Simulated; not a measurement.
# MgTiS3 (model cell, started as cubic perovskite with Ti in the octahedra): phonon inputs changed, part 2 of 2

Aim: a phonon run on MgTiS3 (model cell, started as cubic perovskite with Ti in the octahedra) at the usual settings, then tests of other inputs against it.

DFT PBE, scalar-relativistic, plane waves, PAW; PAW set soft_1.

So far, highest frequency on the path or at a solved wavevector (cm⁻¹): step 3 (phonons on a q mesh) 462.

The structure was built from a prototype and need not be the compound's stable phase.

## (5) Test: a typed displacement of 0.08 Å

The change under test: a typed displacement of 0.08 Å. A short step drowns in force noise and a long one picks up anharmonic terms. Against the base run the input also has finite displacements, to which this key belongs, in place of linear response, in the unit cell.

This step: DFT PBE, scalar-relativistic, plane waves, PAW; PAW set soft_1.

The input, input.yaml:

```yaml
crystal:
  lattice:
    - [4.7086208483, 0.0, 0.0]
    - [0.0, 4.7086208483, 0.0]
    - [0.0, 0.0, 4.7086208483]
  atoms:
    - { symbol: Mg, position: [0.0, 0.0, 0.0] }
    - { symbol: Ti, position: [0.5, 0.5, 0.5] }
    - { symbol: S, position: [0.5, 0.5, 0.0] }
    - { symbol: S, position: [0.5, 0.0, 0.5] }
    - { symbol: S, position: [0.0, 0.5, 0.5] }
kpoints:
  mp_grid: { grid: [8, 8, 8] }
hamiltonian:
  xc: pbe
  pseudopotentials: { kind: paw, paw: { folder: soft_1 } }
scf:
  occupations: { method: methfessel_paxton, width: 0.2 }
output:
  eigenvalues: true
phonons:
  method: fd
  supercell: [1, 1, 1]
  amplitude: 0.08
```

The run is started by

```sh
$ dft run input.yaml --threads 4 --pin off --max-ram 16384MiB --backend cpu --events-out ev --progress --plain --runs-dir out
```

Numbers of over 12 decimals in the logs are rounded to 6 here.

The program printed:

```text
[...]
Crystal: 5 atoms, lattice volume = 104.395 Å³
Basis set: ecut = 420 eV, 2007 PW (Γ), exchange–correlation on 64×64×64 points (8 copies of the dense FFT grid, shifted against one another)
Bands: 25, of which v1, the nominal top of the filled ones, is band 20 counted from 1 (19 counted from 0)
Symmetry: 48 space group operations
k-points: 35 of 512
[...]
SCF iter   1: F=—  HF=-7134.452267 eV  |F-HF|=—  |Δ(HF+E_count)|=         —  Δρ=5.88e-2  dr2=8.62e0  ethr=3.10e-3  ⟨swp⟩=5.9  Hψ=4278  notcnv=0
[...]
SCF iter  10: F=-7133.260035 eV  HF=-7133.260035 eV  |F-HF|=7.52e-10  |Δ(HF+E_count)|=   1.43e-8  S|Δr|=    0.00e0  Δρ=8.16e-7  dr2=9.59e-10  ethr=2.50e-12  ⟨swp⟩=4.2  Hψ=3786  notcnv=0
SCF 1 converged in 10 iterations: F = -7133.260035 eV  dr2 = 9.59e-10
[...]
Symmetry: 6 space group operations
k-points: 65 of 512 (time reversal used)
[...]
SCF iter   9: F=-7133.267003 eV  HF=-7133.267003 eV  |F-HF|=3.64e-12  |Δ(HF+E_count)|=  3.27e-10  S|Δr|=    0.00e0  Δρ=1.54e-7  dr2=2.76e-11  ethr=1.00e-12  ⟨swp⟩=5.0  Hψ=6162  notcnv=0
SCF 2 converged in 9 iterations: F = -7133.267003 eV  dr2 = 2.76e-11
[...]
SCF iter  10: F=-7133.257001 eV  HF=-7133.257001 eV  |F-HF|=3.64e-12  |Δ(HF+E_count)|=  4.91e-11  S|Δr|=    0.00e0  Δρ=1.20e-7  dr2=1.69e-11  ethr=1.00e-12  ⟨swp⟩=5.0  Hψ=6250  notcnv=0
SCF 3 converged in 10 iterations: F = -7133.257001 eV  dr2 = 1.69e-11
Symmetry: 2 space group operations
k-points: 150 of 512 (time reversal used)
[...]
SCF iter  10: F=-7133.251803 eV  HF=-7133.251803 eV  |F-HF|=1.82e-12  |Δ(HF+E_count)|=  4.37e-11  S|Δr|=    0.00e0  Δρ=1.00e-7  dr2=1.16e-11  ethr=1.00e-12  ⟨swp⟩=4.9  Hψ=13690  notcnv=0
SCF 4 converged in 10 iterations: F = -7133.251803 eV  dr2 = 1.16e-11
the harmonic batch is solved at displacements of 0.04 Å and a dr2 threshold of 1.0e-9 eV too, to whose constants those of the typed 0.08 Å and 1.0e-9 eV are held (scf.occupations.method, Limitations)
SCF iter   1: F=—  HF=-7134.452267 eV  |F-HF|=—  |Δ(HF+E_count)|=         —  Δρ=5.88e-2  dr2=8.62e0  ethr=3.10e-3  ⟨swp⟩=5.9  Hψ=4278  notcnv=0
[...]
SCF iter  10: F=-7133.260035 eV  HF=-7133.260035 eV  |F-HF|=7.52e-10  |Δ(HF+E_count)|=   1.43e-8  S|Δr|=    0.00e0  Δρ=8.16e-7  dr2=9.59e-10  ethr=2.50e-12  ⟨swp⟩=4.2  Hψ=3786  notcnv=0
SCF 5 converged in 10 iterations: F = -7133.260035 eV  dr2 = 9.59e-10
[...]
SCF iter   8: F=-7133.261779 eV  HF=-7133.261779 eV  |F-HF|=7.28e-11  |Δ(HF+E_count)|=   1.69e-9  S|Δr|=    0.00e0  Δρ=2.39e-7  dr2=5.85e-11  ethr=1.00e-12  ⟨swp⟩=4.0  Hψ=7823  notcnv=0
SCF 6 converged in 8 iterations: F = -7133.261779 eV  dr2 = 5.85e-11
[...]
SCF iter   9: F=-7133.258999 eV  HF=-7133.258999 eV  |F-HF|=1.82e-12  |Δ(HF+E_count)|=  8.55e-11  S|Δr|=    0.00e0  Δρ=1.85e-7  dr2=5.57e-11  ethr=1.00e-12  ⟨swp⟩=5.0  Hψ=6432  notcnv=0
SCF 7 converged in 9 iterations: F = -7133.258999 eV  dr2 = 5.57e-11
[...]
SCF iter   9: F=-7133.257956 eV  HF=-7133.257956 eV  |F-HF|=3.64e-12  |Δ(HF+E_count)|=  1.44e-10  S|Δr|=    0.00e0  Δρ=1.64e-7  dr2=3.49e-11  ethr=1.00e-12  ⟨swp⟩=5.0  Hψ=14673  notcnv=0
SCF 8 converged in 9 iterations: F = -7133.257956 eV  dr2 = 3.49e-11
WARN: the harmonic batch is taken at displacements of 0.04 Å and a dr2 threshold of 1.0e-9 eV from here on, in place of the typed 0.08 Å and 1.0e-9 eV, a step that its levels, its solves or its constants may not bear out (scf.occupations.method, Limitations); of what is allowed (1 % of a squared frequency or a pattern's product, and what the solves leave) the two part by 24.02
[...]
SCF 9 converged in 10 iterations: F = -7133.260035 eV  dr2 = 9.59e-10
[...]
SCF 10 converged in 8 iterations: F = -7133.260471 eV  dr2 = 1.19e-11
[...]
SCF 11 converged in 9 iterations: F = -7133.259756 eV  dr2 = 1.72e-11
[...]
SCF 12 converged in 9 iterations: F = -7133.259513 eV  dr2 = 1.08e-11
the harmonic batch is taken at displacements of 0.02 Å and a dr2 threshold of 1.0e-9 eV from here on, in place of 0.04 Å and 1.0e-9 eV, a step that its levels, its solves or its constants may not bear out (scf.occupations.method, Limitations); of what is allowed (1 % of a squared frequency or a pattern's product, and what the solves leave) the two part by 7.25
[...]
SCF iter   1: F=—  HF=-7134.452267 eV  |F-HF|=—  |Δ(HF+E_count)|=         —  Δρ=5.88e-2  dr2=8.62e0  ethr=3.10e-3  ⟨swp⟩=5.9  Hψ=4278  notcnv=0
[...]
SCF iter  10: F=-7133.260035 eV  HF=-7133.260035 eV  |F-HF|=7.52e-10  |Δ(HF+E_count)|=   1.43e-8  S|Δr|=    0.00e0  Δρ=8.16e-7  dr2=9.59e-10  ethr=2.50e-12  ⟨swp⟩=4.2  Hψ=3786  notcnv=0
SCF 13 converged in 10 iterations: F = -7133.260035 eV  dr2 = 9.59e-10
[...]
SCF iter   7: F=-7133.260144 eV  HF=-7133.260144 eV  |F-HF|=6.46e-11  |Δ(HF+E_count)|=  2.51e-10  S|Δr|=    0.00e0  Δρ=2.31e-7  dr2=6.27e-11  ethr=1.00e-12  ⟨swp⟩=5.0  Hψ=6338  notcnv=0
SCF 14 converged in 7 iterations: F = -7133.260144 eV  dr2 = 6.27e-11
[...]
SCF iter   8: F=-7133.259964 eV  HF=-7133.259964 eV  |F-HF|=1.09e-11  |Δ(HF+E_count)|=  2.55e-11  S|Δr|=    0.00e0  Δρ=2.18e-7  dr2=7.01e-11  ethr=1.00e-12  ⟨swp⟩=5.6  Hψ=6522  notcnv=0
SCF 15 converged in 8 iterations: F = -7133.259964 eV  dr2 = 7.01e-11
[...]
SCF iter   8: F=-7133.259904 eV  HF=-7133.259904 eV  |F-HF|=2.73e-12  |Δ(HF+E_count)|=  8.37e-11  S|Δr|=    0.00e0  Δρ=1.43e-7  dr2=2.52e-11  ethr=1.00e-12  ⟨swp⟩=5.0  Hψ=14713  notcnv=0
SCF 16 converged in 8 iterations: F = -7133.259904 eV  dr2 = 2.52e-11
[...]
SCF iter   1: F=—  HF=-7134.452267 eV  |F-HF|=—  |Δ(HF+E_count)|=         —  Δρ=5.88e-2  dr2=8.62e0  ethr=3.10e-3  ⟨swp⟩=5.9  Hψ=4278  notcnv=0
[...]
SCF iter  11: F=-7133.260035 eV  HF=-7133.260035 eV  |F-HF|=2.18e-11  |Δ(HF+E_count)|=  9.14e-10  S|Δr|=    0.00e0  Δρ=1.64e-7  dr2=3.38e-11  ethr=1.00e-12  ⟨swp⟩=5.1  Hψ=3383  notcnv=0
SCF 17 converged in 11 iterations: F = -7133.260035 eV  dr2 = 3.38e-11
[...]
SCF iter   7: F=-7133.260062 eV  HF=-7133.260062 eV  |F-HF|=1.64e-11  |Δ(HF+E_count)|=  1.06e-10  S|Δr|=    0.00e0  Δρ=1.30e-7  dr2=1.91e-11  ethr=1.00e-12  ⟨swp⟩=5.0  Hψ=6308  notcnv=0
SCF 18 converged in 7 iterations: F = -7133.260062 eV  dr2 = 1.91e-11
[...]
SCF iter   8: F=-7133.260017 eV  HF=-7133.260017 eV  |F-HF|=1.82e-12  |Δ(HF+E_count)|=  3.64e-12  S|Δr|=    0.00e0  Δρ=1.04e-7  dr2=1.47e-11  ethr=1.00e-12  ⟨swp⟩=5.0  Hψ=6298  notcnv=0
SCF 19 converged in 8 iterations: F = -7133.260017 eV  dr2 = 1.47e-11
[...]
SCF iter   7: F=-7133.260002 eV  HF=-7133.260002 eV  |F-HF|=1.82e-12  |Δ(HF+E_count)|=  1.01e-10  S|Δr|=    0.00e0  Δρ=2.31e-7  dr2=9.14e-11  ethr=1.00e-12  ⟨swp⟩=5.1  Hψ=15322  notcnv=0
SCF 20 converged in 7 iterations: F = -7133.260002 eV  dr2 = 9.14e-11
[...]
SCF converged after 11 iterations
[...]
Free energy (F): -7133.260035 eV
[...]
Internal energy: -7133.255499 eV  (E = F + TS)
E sigma→0 (E₀):  -7133.258901 eV
Entropy (-TS):   -0.004536 eV (-0.907 meV/atom)
Fermi energy:    6.744363 eV
[...]
--- Band table (eV; the first three rows and the last of 35) ---
  k-point 0: bands = [... 16 lower, 5.4811, 6.2034, 6.2034, 6.2034, 6.2369, 6.6087, 6.6087, 6.6087, ... 1 higher]
  k-point 1: bands = [... 16 lower, 5.3711, 5.4446, 6.0339, 6.0339, 6.6173, 6.7226, 7.1285, 7.1285, ... 1 higher]
  k-point 2: bands = [... 16 lower, 4.5700, 5.1297, 6.0066, 6.0066, 6.6385, 7.4671, 7.8170, 7.8170, ... 1 higher]
  k-point 34: bands = [... 16 lower, 2.9053, 6.0356, 6.9574, 6.9574, 6.9574, 8.5181, 8.5181, 8.5181, ... 1 higher]
--- Phonons: 3 displaced members + reference (amplitude 0.005 Å, Σ member SCF iterations 22) ---
  symmetry images taken by strict's conditions (phonons.symmetry_images: auto; settled by no image being taken that strict refuses)
  ASR residual: 3.548e-3 → 0.000e0 eV/Å²; symmetrization residual: 1.946e-3 eV/Å²
  largest component of a force at the reference: 3.6e-29 eV/Å
  ASR residual per site (eV/Å²): 2.09e-3 3.55e-3 7.54e-4 7.54e-4 7.54e-4
[...]
```

It took 99 s on 4 threads of Arm Neoverse V1, shared host; peak memory 0.62 GiB; 6.4 min of CPU time.

This step gave:

```yaml
sum_rule_residual_before_enforcement: 0.003548 eV/Å²
```

Patterns of degenerate modes are one choice out of their space. Modes at Γ, with each element's share of the kinetic energy (negative means imaginary):

| mode | frequency (cm⁻¹) | symmetry | Mg % | Ti % | S % |
| --- | --- | --- | --- | --- | --- |
| 1 | -195.8 | T2u | 0 | 0 | 100 |
| 2 | -195.8 | T2u | 0 | 0 | 100 |
| 3 | -195.8 | T2u | 0 | 0 | 100 |
| 4 | -183.6 | T1u | 68 | 2 | 30 |
| 5 | -183.6 | T1u | 68 | 2 | 30 |
| 6 | -183.6 | T1u | 68 | 2 | 30 |
| 7 | -91.8 | T1u | 17 | 59 | 24 |
| 8 | -91.8 | T1u | 17 | 59 | 24 |
| 9 | -91.8 | T1u | 17 | 59 | 24 |
| 10 | 0.0 | acoustic | 14 | 28 | 57 |
| 11 | 0.0 | acoustic | 14 | 28 | 57 |
| 12 | 0.0 | acoustic | 14 | 28 | 57 |
| 13 | 361.2 | T1u | 0 | 11 | 89 |
| 14 | 361.2 | T1u | 0 | 11 | 89 |
| 15 | 361.2 | T1u | 0 | 11 | 89 |

With finite displacements and a typed displacement of 0.08 Å in place of linear response, the modes at Γ move by up to 0.1 cm⁻¹. The program judged the typed step too long and went on with 0.005 Å, as its log says.

## (6) Outcome

```
highest optical mode at the zone centre (no LO-TO term), base                           : 361 cm⁻¹
lowest optical zone-centre mode, base                                                   : -196 cm⁻¹
highest optical mode at the zone centre (no LO-TO term), a typed displacement of 0.08 Å : 361 cm⁻¹
lowest optical zone-centre mode, a typed displacement of 0.08 Å                         : -196 cm⁻¹
```

With Raman on, field off the run was refused at the start: Raman tensors without the field response. With finite displacements and a typed displacement of 0.08 Å in place of linear response, the modes at Γ move by up to 0.1 cm⁻¹. The program judged the typed step too long and went on with 0.005 Å, as its log says. The base run itself has imaginary modes: it ran to its end, but the structure is not a minimum. With no gap, or one that is small against the smearing, the frequencies hang on the k mesh and the smearing, most of all near Kohn anomalies. A phonon run warned that its eigensolver left some bands unconverged in a pass. The starting cell was built on a prototype and not taken from a measurement, so the phase need not exist. These are harmonic frequencies at zero temperature: anharmonic shifts, linewidths and thermal expansion are left out.

[Logs are printed without paths, hosts, clocks, repeated set-up lines and the standing remarks that a program may print on its own settings, such as how far it seeks lower states.]

[Hosts, paths, dates, database ids (printed as entryN), source tags and the programs' standing remarks are cut or masked in the printed files.]
